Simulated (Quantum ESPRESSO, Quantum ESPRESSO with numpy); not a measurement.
# CsCuCl2 (invented, started as alpha-NaFeO2): band edges, effective masses and transport, part 2 of 2

How do electrons and holes move in CsCuCl2 (invented, started as alpha-NaFeO2)? Find the band edges, their curvature and the transport coefficients against doping.

Quantum ESPRESSO 7.5; DFT PBE, scalar-relativistic, plane waves, GBRV ultrasoft pseudopotentials.

So far. Step 6 (Bands along a path): The path shows an indirect gap of 1.26 eV (valence top at T, conduction bottom at Γ). The least direct gap is 1.30 eV. Step 7 (Curvature at the band edges): The refined gap is 1.262 eV, within a few meV of the value on the ground-state mesh. Spin–orbit coupling is left out, and with these heavy atoms it can move the edges and change the masses.

### Step 8. Boltzmann transport at constant relaxation time

Boltzmann transport with one relaxation time: doping only moves the chemical potential, and τ drops out of the Seebeck and Hall coefficients.

This step: DFT PBE, scalar-relativistic, plane waves, GBRV ultrasoft pseudopotentials (Quantum ESPRESSO with numpy post-processing).

Numbers from this step:

| Property | Result |
| --- | --- |
| hole density-of-states mass at 300 K | 10.1 m_e, all valleys |
| electron density-of-states mass at 300 K | 0.369 m_e, all valleys; rough where light |
| gap used | 1.262 eV |

Rigid bands, constant relaxation time; rows that the mesh does not resolve are left out; y agrees with x. Transport, by row, the first 40 of 48 rows:

| T (K) | doping (cm^-3, + holes) | mu - E_VBM (eV) | S x (uV/K) | S z (uV/K) | sigma/tau x (1/(Ω m s)) | sigma/tau z (1/(Ω m s)) | kappa_e/tau x (W/(m K s)) | kappa_e/tau z (W/(m K s)) | S² sigma/tau x (W/(m K² s)) | S² sigma/tau z (W/(m K² s)) | R_H, B along z (cm³/C) | Lorenz number (1e-8 V²/K²) | conductivity mass (m_e) | minority/majority carriers | mean S with tau ~ 1/DOS (uV/K) |
| --- | --- | --- | --- | --- | --- | --- | --- | --- | --- | --- | --- | --- | --- | --- | --- |
| 300 | -1.00e21 | 2.032 | -12.8 | -10.2 | 5.04e19 | 3.38e19 | 3.68e14 | 2.44e14 | 8.21e9 | 3.49e9 | -0.00612 | 2.43 | 0.628 | 5.80e-35 | 2.4 |
| 300 | -3.00e20 | 1.663 | -25.7 | -24.6 | 2.01e19 | 1.50e19 | 1.45e14 | 1.08e14 | 1.33e10 | 9.10e9 | -0.0208 | 2.4 | 0.459 | 3.20e-28 | -10 |
| 300 | -1.00e20 | 1.464 | -51.8 | -50.2 | 7.56e18 | 5.86e18 | 5.26e13 | 4.07e13 | 2.03e10 | 1.48e10 | -0.0625 | 2.32 | 0.403 | 2.00e-24 | -28.8 |
| 300 | -3.00e19 | 1.349 | -105.2 | -103.2 | 2.38e18 | 1.90e18 | 1.52e13 | 1.20e13 | 2.63e10 | 2.02e10 | -0.208 | 2.12 | 0.381 | 5.80e-22 | -72 |
| 300 | -1.00e19 | 1.292 | -178.5 | -176.5 | 8.05e17 | 6.51e17 | 4.74e12 | 3.79e12 | 2.57e10 | 2.03e10 | -0.623 | 1.96 | 0.374 | 1.60e-20 | -138 |
| 300 | -3.00e18 | 1.25 | -273.5 | -271.4 | 2.42e17 | 1.97e17 | 1.37e12 | 1.10e12 | 1.81e10 | 1.45e10 | -2.08 | 1.88 | 0.372 | 2.70e-19 | -228.6 |
| 300 | -1.00e18 | 1.218 | -365.5 | -363.3 | 8.08e16 | 6.58e16 | 4.51e11 | 3.62e11 | 1.08e10 | 8.69e9 | -6.24 | 1.85 | 0.372 | 2.70e-18 | -319 |
| 300 | -1.00e17 | 1.157 | -562.7 | -560.5 | 8.08e15 | 6.59e15 | 4.48e10 | 3.60e10 | 2.56e9 | 2.07e9 | -62.4 | 1.84 | 0.372 | 2.90e-16 | -515.4 |
| 300 | 1.00e17 | 0.2325 | 983.7 | 980.3 | 5.92e14 | 1.20e14 | 2.45e9 | 6.80e8 | 5.73e8 | 1.16e8 | 82.8 | 1.43 | 6.48 | 2.90e-16 | 898.4 |
| 300 | 1.00e18 | 0.1729 | 785.3 | 781.9 | 5.92e15 | 1.20e15 | 2.45e10 | 6.79e9 | 3.65e9 | 7.36e8 | 8.28 | 1.43 | 6.48 | 2.90e-18 | 700 |
| 300 | 3.00e18 | 0.1445 | 690.6 | 687.3 | 1.78e16 | 3.61e15 | 7.35e10 | 2.04e10 | 8.47e9 | 1.70e9 | 2.76 | 1.43 | 6.48 | 3.20e-19 | 605.3 |
| 300 | 1.00e19 | 0.1133 | 587 | 583.8 | 5.92e16 | 1.20e16 | 2.45e11 | 6.79e10 | 2.04e10 | 4.09e9 | 0.828 | 1.43 | 6.49 | 2.90e-20 | 501.7 |
| 300 | 3.00e19 | 0.0848 | 492.7 | 489.7 | 1.77e17 | 3.59e16 | 7.32e11 | 2.03e11 | 4.29e10 | 8.60e9 | 0.276 | 1.43 | 6.51 | 3.20e-21 | 407.5 |
| 300 | 1.00e20 | 0.0532 | 390.1 | 388.1 | 5.84e17 | 1.18e17 | 2.42e12 | 6.70e11 | 8.88e10 | 1.77e10 | 0.0827 | 1.43 | 6.58 | 2.80e-22 | 305.1 |
| 300 | 3.00e20 | 0.0234 | 298.6 | 299.2 | 1.70e18 | 3.39e17 | 7.04e12 | 1.95e12 | 1.52e11 | 3.04e10 | 0.0275 | 1.43 | 6.77 | 3.00e-23 | 214.4 |
| 300 | 1.00e21 | -0.0119 | 204.1 | 212.8 | 5.20e18 | 1.01e18 | 2.13e13 | 5.88e12 | 2.16e11 | 4.57e10 | 0.00819 | 1.42 | 7.41 | 2.30e-24 | 123 |
| 600 | -1.00e21 | 2.025 | -26.4 | -17.2 | 4.99e19 | 3.30e19 | 7.21e14 | 4.39e14 | 3.47e10 | 9.75e9 | -0.00615 | 2.36 | 0.637 | 3.20e-17 | 5.4 |
| 600 | -3.00e20 | 1.655 | -51.8 | -48.6 | 1.98e19 | 1.48e19 | 2.75e14 | 2.01e14 | 5.32e10 | 3.48e10 | -0.0208 | 2.3 | 0.466 | 1.40e-13 | -21.2 |
| 600 | -1.00e20 | 1.453 | -98 | -95.1 | 7.40e18 | 5.71e18 | 9.47e13 | 7.22e13 | 7.10e10 | 5.16e10 | -0.0626 | 2.13 | 0.412 | 2.10e-11 | -60 |
| 600 | -3.00e19 | 1.325 | -175.3 | -172.2 | 2.32e18 | 1.83e18 | 2.72e13 | 2.11e13 | 7.12e10 | 5.42e10 | -0.208 | 1.95 | 0.392 | 8.20e-10 | -130.4 |
| 600 | -1.00e19 | 1.247 | -260.9 | -257.8 | 7.83e17 | 6.22e17 | 8.81e12 | 6.85e12 | 5.33e10 | 4.13e10 | -0.625 | 1.87 | 0.387 | 1.10e-8 | -212.6 |
| 600 | -3.00e18 | 1.177 | -361.3 | -358.1 | 2.36e17 | 1.88e17 | 2.61e12 | 2.03e12 | 3.08e10 | 2.41e10 | -2.08 | 1.83 | 0.385 | 1.40e-7 | -311.5 |
| 600 | -1.00e18 | 1.118 | -455 | -451.8 | 7.87e16 | 6.28e16 | 8.66e11 | 6.75e11 | 1.63e10 | 1.28e10 | -6.25 | 1.82 | 0.384 | 1.30e-6 | -404.7 |
| 600 | -1.00e17 | 0.9984 | -652.9 | -649.8 | 7.87e15 | 6.28e15 | 8.66e10 | 6.74e10 | 3.36e9 | 2.65e9 | -62.5 | 1.82 | 0.384 | 1.40e-4 | -602.5 |
| 600 | 1.00e17 | 0.5383 | 1047 | 1050 | 3.21e14 | 7.34e13 | 5.10e9 | 3.57e9 | 3.51e8 | 80900000 | 94.7 | 3.21 | 11.8 | 1.40e-4 | 27.4 |
| 600 | 1.00e18 | 0.4192 | 856.5 | 880.6 | 3.20e15 | 7.25e14 | 1.18e10 | 4.21e9 | 2.34e9 | 5.62e8 | 10.1 | 0.652 | 11.9 | 1.40e-6 | 795 |
| 600 | 3.00e18 | 0.3624 | 762 | 786.2 | 9.58e15 | 2.17e15 | 3.44e10 | 1.18e10 | 5.56e9 | 1.34e9 | 3.35 | 0.629 | 11.9 | 1.50e-7 | 711.2 |
| 600 | 1.00e19 | 0.3001 | 658.2 | 682.5 | 3.19e16 | 7.24e15 | 1.14e11 | 3.89e10 | 1.38e10 | 3.37e9 | 1.01 | 0.626 | 11.9 | 1.40e-8 | 608.8 |
| 600 | 3.00e19 | 0.2432 | 563.6 | 587.9 | 9.57e16 | 2.17e16 | 3.42e11 | 1.16e11 | 3.04e10 | 7.50e9 | 0.335 | 0.626 | 11.9 | 1.50e-9 | 514.3 |
| 600 | 1.00e20 | 0.1807 | 459.9 | 484.4 | 3.18e17 | 7.21e16 | 1.13e12 | 3.86e11 | 6.72e10 | 1.69e10 | 0.1 | 0.625 | 12 | 1.40e-10 | 410.9 |
| 600 | 3.00e20 | 0.1232 | 365.4 | 390.4 | 9.41e17 | 2.14e17 | 3.35e12 | 1.14e12 | 1.26e11 | 3.27e10 | 0.0334 | 0.624 | 12.1 | 1.50e-11 | 317.1 |
| 600 | 1.00e21 | 0.0583 | 262.1 | 288.5 | 3.01e18 | 6.93e17 | 1.07e13 | 3.61e12 | 2.07e11 | 5.77e10 | 0.00997 | 0.62 | 12.6 | 1.30e-12 | 216.5 |
| 900 | -1.00e21 | 2.011 | -41.8 | -21.1 | 4.90e19 | 3.15e19 | 1.08e15 | 5.50e14 | 8.55e10 | 1.40e10 | -0.00621 | 2.33 | 0.653 | 3.50e-11 | 7.7 |
| 900 | -3.00e20 | 1.642 | -76.7 | -71.2 | 1.94e19 | 1.43e19 | 3.84e14 | 2.70e14 | 1.14e11 | 7.24e10 | -0.0209 | 2.18 | 0.478 | 1.40e-8 | -34 |
| 900 | -1.00e20 | 1.432 | -136.1 | -131.8 | 7.18e18 | 5.49e18 | 1.30e14 | 9.62e13 | 1.33e11 | 9.53e10 | -0.0628 | 2 | 0.426 | 6.20e-7 | -88.8 |
| 900 | -3.00e19 | 1.285 | -223.2 | -219.1 | 2.24e18 | 1.74e18 | 3.81e13 | 2.86e13 | 1.12e11 | 8.37e10 | -0.209 | 1.87 | 0.407 | 1.40e-5 | -172 |
| 900 | -1.00e19 | 1.183 | -312.6 | -308.5 | 7.56e17 | 5.91e17 | 1.25e13 | 9.44e12 | 7.38e10 | 5.63e10 | -0.627 | 1.82 | 0.402 | 1.50e-4 | -259.7 |
| 900 | -3.00e18 | 1.084 | -414.2 | -410.1 | 2.28e17 | 1.79e17 | 3.77e12 | 2.83e12 | 3.91e10 | 3.01e10 | -2.09 | 1.82 | 0.4 | 0.0018 | -360.7 |
| 900 | -1.00e18 | 0.9981 | -506.4 | -502.8 | 7.72e16 | 6.06e16 | 1.36e12 | 9.79e11 | 1.98e10 | 1.53e10 | -6.16 | 1.91 | 0.4 | 0.016 | -453.3 |
| 900 | -1.00e17 | 0.8672 | -628.9 | -640 | 1.46e16 | 1.14e16 | 7.46e11 | 3.12e11 | 5.78e9 | 4.65e9 | -32.2 | 4.94 | - | 0.47 | -597.5 |

Mean of the diagonal. Table of Seebeck coefficient by p-type doping:

| p-type doping (cm^-3) | 300 K (μV/K) | 600 K (μV/K) | 900 K (μV/K) |
| --- | --- | --- | --- |
| 1.0e17 | 983 | 1048 | -639 |
| 1.0e18 | 784 | 865 | 76.8 |
| 3.0e18 | 690 | 770 | 617 |
| 1.0e19 | 586 | 666 | 669 |
| 3.0e19 | 492 | 572 | 591 |
| 1.0e20 | 389 | 468 | 489 |
| 3.0e20 | 299 | 374 | 394 |
| 1.0e21 | 207 | 271 | 289 |

The density of states has structure finer than the step of the table below, so its rows give means over 0.1 eV, whole bins alone (the curve runs from -1.5 to 2.76 eV). Peaks (eV: height): -0.72: 37.9, -0.60: 78.4, -0.22: 33.7, -0.12: 26.5.

The density of states by energy, zero at the valence-band maximum; means over each step:

energy (eV), density of states (states/eV/cell) and a bar:
```
     -0.9        0.0 
     -0.8        2.8 ##
     -0.7       20.7 #################
     -0.6       35.7 ##############################
     -0.5        0.8 #
     -0.4        0.0 
     -0.3        2.5 ##
     -0.2       19.5 ################
     -0.1       16.6 ##############
      0.0        1.5 #
      0.1        0.0 
      0.2        0.0 
      0.3        0.0 
      0.4        0.0 
      0.5        0.0 
      0.6        0.0 
      0.7        0.0 
      0.8        0.0 
      0.9        0.0 
      1.0        0.0 
      1.1        0.0 
      1.2        0.0 
      1.3        0.0 
      1.4        0.1 
      1.5        0.1 
      1.6        0.1 
      1.7        0.1 
      1.8        0.2 
      1.9        0.2 
      2.0        0.3 
      2.1        0.3 
      2.2        0.4 
      2.3        0.6 
      2.4        1.0 #
      2.5        2.0 ##
      2.6        2.3 ##
      2.7        2.9 ##
```

The hot, lightly doped rows show conduction by both carriers. Its onset is set by the gap, which a semilocal level does not get right.

Settings: bands on 12×12×12 points, 1082 star functions (5 a point), sums on 88×88×88; no shift of the gap.

The thermal density-of-states mass of electrons, 0.37 mₑ, agrees with 0.36 mₑ from the curvature and the valley count.

### Step 9. Summary of results

* gap: 1.262 eV, indirect
* valence-band maximum: T
* conduction-band minimum: Γ
* electron masses (mₑ): 0.336, 0.336, 0.408
* hole masses along [100], from the top branch down (mₑ): 3.75, 1.13
* hole masses along [001], from the top branch down (mₑ): 6.85, 6.85
* Seebeck coefficient at 300 K, n-type 1e19 cm⁻³ (x, y, z): -178, -178, -176 µV/K
* Seebeck coefficient at 300 K, p-type 1e19 cm⁻³ (x, y, z): 587, 587, 584 µV/K

**Reading.** CsCuCl2 (invented, started as alpha-NaFeO2) has an indirect gap of 1.26 eV at this level, from T to Γ, with conductivity masses of 0.36 mₑ (from the curvature) for electrons and 6.5 mₑ (thermal average) for holes. The valence top is 2-fold degenerate, so holes have several branches whose masses depend on direction. At 1e20 cm⁻³ and 300 K the power factor over τ is larger for holes, by a factor of 3.5; equal relaxation times are assumed, which favours heavy bands. At low doping and high temperature, carriers excited across this gap cut the Seebeck coefficient and raise the Lorenz number. Between 1e17 and 1e18 cm⁻³ the Seebeck coefficient of holes falls by 198 µV/K, the (k/e) ln 10 = 198 µV/K a decade of a non-degenerate gas. At 300 K and 1e18 cm⁻³ the holes give a Lorenz number of 1.43e-8 V²/K², against 1.86e-8 for one parabolic band: bands that are flat along one direction or narrow against kT pull it down (1.49e-8 in two dimensions). Holes this heavy tend to trap themselves as small polarons, for which band transport fails. Semilocal functionals usually give gaps that are too small, and light masses that are too light along with them. Spin–orbit coupling is left out, which can shift and split bands of the heavier elements. The structure was built on a prototype and is not known to exist; its stability against other structures was not tested.

Measured cost of this study's runs, whether or not they are used above (Quantum ESPRESSO's pw.x, PBE, CsCuCl2, 4 atoms, cutoff 45 Ry), all on 4 MPI ranks of Arm Neoverse V1, shared host:

| run | k-mesh | dense mesh | runs | wall time |
| --- | --- | --- | --- | --- |
| SCF | 6×6×6 | – | 2 | 49 to 98 s each |
| cell relaxation | 6×6×6 | – | 1 | 16 min |
| states at fixed density | 12×12×12 | 12×12×12 | 1 | 4.3 min |
| bands at fixed density | – | – | 2 | 75 s to 3.4 min each |

Each time is that of one step. Some steps read the files of earlier runs, which need not all be listed here.

[Launcher and loader lines and one remark on files are left out of these logs.]

[Logs are printed without paths, hosts, clocks, repeated set-up lines and the standing remarks that a program may print on its own settings, such as how far it seeks lower states.]

[Hosts, paths, dates, database ids (printed as entryN), source tags and the programs' standing remarks are cut or masked in the printed files.]
